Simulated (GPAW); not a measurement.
Two runs on MoS2 (2H monolayer).

The cell holds 3 atoms: 1 Mo and 2 S. Its edges and angles: a = 3.183 Å, b = 3.183 Å, c = 14.400 Å, α = 90.0°, β = 90.0°, γ = 120.0°. Vacuum lies along c.

```
Mo S
1.0
     3.18258    0.00000    0.00000
    -1.59129    2.75620    0.00000
     0.00000    0.00000   14.40000
Mo S
1 2
Cartesian
  0.0000 1.8375 7.2000
  1.5913 0.9187 8.7634
  1.5913 0.9187 5.6366
```

The structure was relaxed with PBE. The runs that relaxed it are not among those shown.

The first (GPAW, one-shot HSE06 on PBE, PAW, 12×12×1 mesh, static) moved the gap on the mesh from 1.65 eV to 2.17 eV.

Q: What gap does the second give (GPAW, one-shot Hartree-Fock on PBE, PAW, 12×12×1 mesh, static)?

6.27 eV, that is +4.09 eV from the first. Without screening, exchange opens the gap far too much.

Wall times in the study that this comes from, which may hold more runs than are used here (GPAW, MoS2, 3 atoms, k-mesh 12×12×1, cutoff 450 eV), all on 16 MPI ranks of Arm Neoverse V2, shared host:

| run | level | wall time |
| --- | --- | --- |
| SCF | PBE | 5.2 s |
| hybrid levels | HSE06 on PBE | 3.6 s |
| hybrid levels | Hartree-Fock on PBE | 3.6 s |

Each time is that of one step. Some steps read the files of earlier runs, which need not all be listed here.

[Paths, hosts, dates, memory and timing lines, banners, echoed tables and standing remarks are left out of the program output.]

[Logs are printed without paths, hosts, clocks, repeated set-up lines and the standing remarks that a program may print on its own settings, such as how far it seeks lower states.]

[Runs of the session that timed out or met a known fault of the program may be left out.]

[Hosts, paths, dates, database ids (printed as entryN), source tags and the programs' standing remarks are cut or masked in the printed files.]
